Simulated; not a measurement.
# Mg3SiO (model cell, started as antiperovskite): phonon inputs changed, part 2 of 2

Which inputs matter for the phonons of Mg3SiO (model cell, started as antiperovskite), and which break the run?

DFT PBEsol, scalar-relativistic, plane waves, PAW; PAW set soft_1.

So far, highest frequency on the path or at a solved wavevector (cm⁻¹): step 3 (the dispersion) 481.

The structure was built from a prototype and need not be the compound's stable phase.

## 4. Test: Fermi-Dirac smearing 1 eV

The change under test: Fermi-Dirac smearing 1 eV. Smearing changes how the states near the Fermi level or the gap screen a displacement. Against the base run the input also has a 2×2×2 q mesh and a cap on SCF iterations.

The input, input.yaml:

```yaml
crystal:
  lattice:
    - [4.1890907208, 0.0, 0.0]
    - [0.0, 4.1890907208, 0.0]
    - [0.0, 0.0, 4.1890907208]
  atoms:
    - { symbol: Si, position: [0.0, 0.0, 0.0] }
    - { symbol: O, position: [0.5, 0.5, 0.5] }
    - { symbol: Mg, position: [0.5, 0.5, 0.0] }
    - { symbol: Mg, position: [0.5, 0.0, 0.5] }
    - { symbol: Mg, position: [0.0, 0.5, 0.5] }
kpoints:
  mp_grid: { grid: [8, 8, 8] }
hamiltonian:
  xc: pbesol
  pseudopotentials: { kind: paw, paw: { folder: soft_1 }, xc_functional: pbe }
scf:
  occupations: { method: fermi_dirac, width: 1.0 }
  max_iter: 70
output:
  eigenvalues: true
phonons:
  method: dfpt
  qmesh: [2, 2, 2]
  temperatures: { t_max: 1000, t_step: 50 }
  qpath:
    path:
      - [[0.0, 0.0, 0.0], [0.0, 0.5, 0.0], [0.5, 0.5, 0.0], [0.0, 0.0, 0.0], [0.5, 0.5, 0.5], [0.0, 0.5, 0.0]]
      - [[0.5, 0.5, 0.5], [0.5, 0.5, 0.0]]
    npoints: 10
```

On the command line:

```sh
dft run input.yaml --threads 8 --pin off --max-ram 16384MiB --backend cpu --events-out ev --progress --plain --runs-dir out
```

Numbers of over 12 decimals in the logs are rounded to 6 here.

Output:

```text
band count auto-derived: 36 (N_el = 40.0; filled up to band 20; 25 by the electrons, moments and atoms)
[...]
Crystal: 5 atoms, lattice volume = 73.512 Å³
Basis set: ecut = 420 eV, 1419 PW (Γ), exchange–correlation on 60×60×60 points (8 copies of the dense FFT grid, shifted against one another)
Bands: 36, of which v1, the nominal top of the filled ones, is band 20 counted from 1 (19 counted from 0)
Symmetry: 48 space group operations
k-points: 35 of 512
[...]
SCF iter   1: F=—  HF=-6924.494867 eV  |F-HF|=—  |Δ(HF+E_count)|=         —  Δρ=1.00e-1  dr2=9.06e0  ethr=3.10e-3  ⟨swp⟩=8.1  Hψ=6387  notcnv=0
[...]
SCF iter  11: F=-6922.935473 eV  HF=-6922.935473 eV  |F-HF|=2.73e-12  |Δ(HF+E_count)|=  6.37e-12  Δρ=5.83e-8  dr2=1.52e-12  ethr=1.00e-12  ⟨swp⟩=6.7  Hψ=5402  notcnv=0
SCF 1 converged in 11 iterations: F = -6922.935473 eV  dr2 = 1.52e-12
[...]
SCF iter   8: F=-6922.935473 eV  HF=-6922.935473 eV  |F-HF|=4.55e-12  |Δ(HF+E_count)|=    0.00e0  Δρ=1.14e-8  dr2=3.42e-14  ethr=1.00e-12  ⟨swp⟩=2.0  Hψ=3120  notcnv=0
SCF 2 converged in 8 iterations: F = -6922.935473 eV  dr2 = 3.42e-14
[...]
Bands: 25, of which v1, the nominal top of the filled ones, is band 20 counted from 1 (19 counted from 0)
k-points: 75 of 512 (irreducible under 8 space group operations, time reversal used)
[...]
SCF iter   9: F=-6921.146218 eV  HF=-6921.146218 eV  |F-HF|=9.09e-13  |Δ(HF+E_count)|=  1.64e-11  Δρ=7.73e-8  dr2=3.86e-12  ethr=1.00e-12  ⟨swp⟩=7.9  Hψ=7665  notcnv=0
SCF 3 converged in 9 iterations: F = -6921.146218 eV  dr2 = 3.86e-12
[...]
SCF converged after 11 iterations
Free energy (F): -6922.935473 eV
[...]
Internal energy: -6918.618172 eV  (E = F + TS)
E sigma→0 (E₀):  -6920.776823 eV
Entropy (-TS):   -4.317300 eV (-863.460 meV/atom)
Fermi energy:    8.764388 eV
[...]
--- Band table (eV; the first three rows and the last of 35) ---
  k-point 0: bands = [... 16 lower, 2.5051, 8.0982, 8.0982, 8.0982, 9.2695, 9.2695, 10.4210, 14.3761, ... 12 higher]
  k-point 1: bands = [... 16 lower, 2.5271, 7.0383, 8.0686, 8.0686, 9.3799, 9.9244, 11.2509, 13.8876, ... 12 higher]
  k-point 2: bands = [... 16 lower, 2.5812, 5.6801, 7.9899, 7.9899, 9.6898, 10.5942, 13.1396, 13.2058, ... 12 higher]
  k-point 34: bands = [... 16 lower, 1.9867, 5.1188, 5.1188, 5.1188, 10.4389, 10.4389, 10.4389, 13.3200, ... 12 higher]
[...]
ASR residual: 9.088e-4 → 0.000e0 eV/Å²; symmetrization residual: 2.397e-6 eV/Å²
  ASR residual per site (eV/Å²): 3.58e-4 9.09e-4 9.26e-5 9.26e-5 9.26e-5
[...]
--- Phonons (arbitrary-q DFPT): 4 irreducible q on the 2×2×2 mesh ---
[...]
interpolated dispersion: 62 rows × 15 modes
[...]
zero-point energy: 0.226697 eV/cell   skipped modes (ω ≤ 0): 3   left out of the sums: 4.88e-5 of the cell's modes: C_V's classical limit lies that fraction below 3 k_B per atom; for a crystal, a wire or a layer, F and S can be off by more, and a phonons.interpolated_qmesh denser along its periods is the remedy for the sampling
```

Wall time 76 s (8 threads of Arm Neoverse V2, shared host); peak memory 1.1 GiB; 9.7 min of CPU time.

The run finished. A setting was moved off its sound value on purpose, so it serves as a test and not as the result.

The fault put into the input: a smearing of electronvolts.

## 5. Test: shifted k mesh

The change under test: shifted k mesh. A shifted mesh samples other points and can lower the symmetry. Against the base run the input also has a 2×2×2 q mesh.

input.yaml: that of step 4 with these lines changed.

```diff
@@ -12,3 +12,3 @@
 kpoints:
-  mp_grid: { grid: [8, 8, 8] }
+  mp_grid: { grid: [8, 8, 8], shift: [0.5, 0.5, 0.5] }
 hamiltonian:
@@ -17,4 +17,3 @@
 scf:
-  occupations: { method: fermi_dirac, width: 1.0 }
-  max_iter: 70
+  occupations: { method: methfessel_paxton, width: 0.2 }
 output:
```

Output:

```text
[...]
Crystal: 5 atoms, lattice volume = 73.512 Å³
Basis set: ecut = 420 eV, 1419 PW (Γ), exchange–correlation on 60×60×60 points (8 copies of the dense FFT grid, shifted against one another)
Bands: 25, of which v1, the nominal top of the filled ones, is band 20 counted from 1 (19 counted from 0)
Symmetry: 48 space group operations
k-points: 20 of 512
[...]
SCF iter   1: F=—  HF=-6922.821692 eV  |F-HF|=—  |Δ(HF+E_count)|=         —  Δρ=9.53e-2  dr2=8.30e0  ethr=3.10e-3  ⟨swp⟩=5.2  Hψ=2182  notcnv=0
[...]
SCF iter  11: F=-6921.155657 eV  HF=-6921.155657 eV  |F-HF|=1.82e-12  |Δ(HF+E_count)|=    0.00e0  S|Δr|=    0.00e0  Δρ=6.68e-8  dr2=2.46e-12  ethr=1.00e-12  ⟨swp⟩=10.1  Hψ=2391  notcnv=0
SCF 1 converged in 11 iterations: F = -6921.155657 eV  dr2 = 2.46e-12
[...]
k-points: 35 of 512
[...]
SCF iter   8: F=-6921.151091 eV  HF=-6921.151091 eV  |F-HF|=0.00e0  |Δ(HF+E_count)|=  1.82e-12  S|Δr|=    0.00e0  Δρ=3.29e-8  dr2=5.60e-13  ethr=1.00e-12  ⟨swp⟩=2.0  Hψ=1715  notcnv=0
SCF 2 converged in 8 iterations: F = -6921.151091 eV  dr2 = 5.60e-13
[...]
SCF converged after 11 iterations
[...]
Free energy (F): -6921.155657 eV
[...]
Internal energy: -6921.155200 eV  (E = F + TS)
E sigma→0 (E₀):  -6921.155543 eV
Entropy (-TS):   -0.000457 eV (-0.091 meV/atom)
Fermi energy:    8.594983 eV
[...]
--- Band table (eV; the first three rows and the last of 20) ---
  k-point 0: bands = [... 16 lower, 2.5103, 7.7945, 7.8865, 7.8865, 9.8423, 9.8423, 11.0402, 13.9734, ... 1 higher]
  k-point 1: bands = [... 16 lower, 2.6494, 6.4658, 7.8602, 7.8993, 10.0235, 10.6781, 12.2670, 13.2592, ... 1 higher]
  k-point 2: bands = [... 16 lower, 2.8343, 5.2055, 7.8069, 7.9602, 10.3644, 11.2636, 12.6306, 12.6491, ... 1 higher]
  k-point 19: bands = [... 16 lower, 2.2168, 5.3288, 5.3288, 5.5555, 10.1625, 10.4919, 10.4919, 13.6664, ... 1 higher]
[...]
ASR residual: 2.529e-4 → 0.000e0 eV/Å²; symmetrization residual: 2.921e-6 eV/Å²
  ASR residual per site (eV/Å²): 3.70e-6 2.53e-4 1.77e-5 1.77e-5 1.77e-5
[...]
--- Phonons (arbitrary-q DFPT): 4 irreducible q on the 2×2×2 mesh ---
[...]
interpolated dispersion: 62 rows × 15 modes
[...]
```

It took 29 s on 8 threads; peak memory 0.66 GiB.

Numbers from this step:

* gap on the k-mesh: 0.1585 eV
* sum-rule residual before enforcement: 2.53e-4 eV/Å²
* lowest frequency on the path: -45.83 cm⁻¹
* highest frequency on the path or at a solved wavevector: 472.6 cm⁻¹
* highest optical mode at the zone centre (no LO-TO term): 436.6 cm⁻¹
* lowest optical zone-centre mode: 171.4 cm⁻¹
* lowest mode on the q mesh (acoustic modes at Γ apart): -45.83 cm⁻¹

Frequencies (cm⁻¹) solved at each irreducible wavevector; negative means imaginary. Frequencies by wavevector, by row:

| q in reciprocal lattice units | star | mode 1 | mode 2 | mode 3 | mode 4 | mode 13 | mode 14 | mode 15 |
| --- | --- | --- | --- | --- | --- | --- | --- | --- |
| 0 0 0 | 1 | 0 | 0 | 0 | 171.4 | 436.6 | 436.6 | 436.6 |
| 0 0 -0.5 | 3 | 133 | 133 | 177.2 | 177.2 | 435.6 | 435.6 | 472.6 |
| 0 -0.5 -0.5 | 3 | -45.8 | 57.3 | 176.5 | 176.5 | 379 | 425.2 | 446.2 |
| -0.5 -0.5 -0.5 | 1 | -35.2 | -35.2 | -35.2 | 225.7 | 391.2 | 391.2 | 469.9 |

Patterns of degenerate modes are one choice out of their space. Modes at Γ, with each element's share of the kinetic energy:

| mode | frequency (cm⁻¹) | symmetry | Si % | O % | Mg % |
| --- | --- | --- | --- | --- | --- |
| 1 | 0.0 | acoustic | 24 | 14 | 62 |
| 2 | 0.0 | acoustic | 24 | 14 | 62 |
| 3 | 0.0 | acoustic | 24 | 14 | 62 |
| 4 | 171.4 | T2u | 0 | 0 | 100 |
| 5 | 171.4 | T2u | 0 | 0 | 100 |
| 6 | 171.4 | T2u | 0 | 0 | 100 |
| 7 | 203.1 | T1u | 61 | 2 | 37 |
| 8 | 203.1 | T1u | 61 | 2 | 37 |
| 9 | 203.1 | T1u | 61 | 2 | 37 |
| 10 | 304.6 | T1u | 14 | 31 | 55 |
| 11 | 304.6 | T1u | 14 | 31 | 55 |
| 12 | 304.6 | T1u | 14 | 31 | 55 |
| 13 | 436.6 | T1u | 1 | 54 | 45 |
| 14 | 436.6 | T1u | 1 | 54 | 45 |
| 15 | 436.6 | T1u | 1 | 54 | 45 |

With shifted k mesh the modes at Γ move by up to 1.3 cm⁻¹.

## 6. Outcome

* highest optical mode at the zone centre (no LO-TO term), base: 436 cm⁻¹
* lowest optical zone-centre mode, base: 172 cm⁻¹
* highest optical mode at the zone centre (no LO-TO term), shifted k mesh: 437 cm⁻¹
* lowest optical zone-centre mode, shifted k mesh: 171 cm⁻¹

What this shows: Of the tests that ran, the largest move (18.2 cm⁻¹) comes with Fermi-Dirac smearing 1 eV. With Fermi-Dirac smearing 1 eV the modes at Γ move by up to 18.2 cm⁻¹, and the result is not to be trusted. With shifted k mesh the modes at Γ move by up to 1.3 cm⁻¹. The base run itself has imaginary modes: it ran to its end, but the structure is not a minimum. With no gap, or one that is small against the smearing, the frequencies hang on the k mesh and the smearing, most of all near Kohn anomalies. The PAW files were made for PBE and serve the other functionals too. A phonon run warned that its eigensolver left some bands unconverged in a pass. The starting cell was built on a prototype and not taken from a measurement, so the phase need not exist. These are harmonic frequencies at zero temperature: anharmonic shifts, linewidths and thermal expansion are left out.

[Logs are printed without paths, hosts, clocks, repeated set-up lines and the standing remarks that a program may print on its own settings, such as how far it seeks lower states.]

[Hosts, paths, dates, database ids (printed as entryN), source tags and the programs' standing remarks are cut or masked in the printed files.]
